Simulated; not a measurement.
## VGe2N4 bilayer, AB: dipole of the cell against applied field, fitted and tested on a withheld row

System: VGe2N4 bilayer, AB, 8 N, 4 Ge and 2 V in the cell. Cell as run: a = 2.984, b = 2.984, c = 35.432 Å, angles 90.0, 90.0, 120.0°, 14 atoms. From the study “VGe2N4 bilayer (AB) in a perpendicular field”.

Method: plane-wave DFT, PBE-D3(BJ), built-in PAW; response to a field along the normal, atoms held. The program's warnings: xc potential rough in thin density. Semilocal functionals give gaps that are too small, and excitons are not included. Spin-orbit coupling is left out. The outer anions sit over the metal atoms, one of several polytypes of such layers and not the lowest for every compound.

Results; the value marked ? is withheld:

```tsv
applied field (V/Å)	dipole of the cell (e·Å)
-0.3	-0.2324
-0.1	-0.0767
0	?
0.1	0.0782
0.5	0.3892
```

Choose a law, fit it, and give the withheld dipole of the cell (applied field = 0 V/Å).

**Law.** In a weak field the induced dipole is proportional to the field, so the points should lie on a straight line whose intercept is the permanent dipole. In symbols, p = c0 + c1 F, with dipole of the cell in e·Å.

**Fit.** Least squares on 4 rows: the means are 0.05 for F and 0.039575 for the value; the sums about the means are Sxx = 0.35 and Sxy = 0.271895. So c1 = Sxy/Sxx = 0.776843 and c0 = 0.039575 − c1 × 0.05 = 7.3286e-4.

```tsv
applied field (V/Å)	computed	fit	computed − fit
-0.3	-0.2324	-0.23232	-0.00008
-0.1	-0.0767	-0.07695	0.00025
0.1	0.0782	0.07842	-0.00022
0.5	0.3892	0.38915	0.00005
```

The slope, 0.777 e Å²/V, is the response of the cell; times 14.40 eV Å it is a polarisability volume α of 11.2 Å³. Over the cell's area of 7.712 Å², 4πα/A = 18.2 Å, which in a slab model is d (1 − 1/ε).

**Prediction.** At applied field = 0 V/Å the law predicts 0.00073 e·Å. The computed value is 0.0008 e·Å, within one unit of its last digit of the prediction. The row lies between fitted rows, so this is an interpolation. The miss is of the size of the rounding of the printed values.

Wall times in the study that this comes from, which may hold more runs than are used here (PBE-D3(BJ), spin-polarised, VGe2N4, 14 atoms, k-mesh 18×18×1, cutoff 420 eV), all on 4 threads of AMD EPYC 9R45 (Zen 5), shared host:

| run | runs | wall time |
| --- | --- | --- |
| SCF, bands and DOS | 2 | 60 to 62 s each |
| SCF and bands | 3 | 43 to 44 s each |

[Logs are printed without paths, hosts, clocks, repeated set-up lines and the standing remarks that a program may print on its own settings, such as how far it seeks lower states.]

[Hosts, paths, dates, database ids (printed as entryN), source tags and the programs' standing remarks are cut or masked in the printed files.]

[Maps of the electrostatic potential energy from the program leave out the sawtooth potential of an applied field or a dipole correction, so their vacuum need not be flat; planar profiles and work functions include it.]
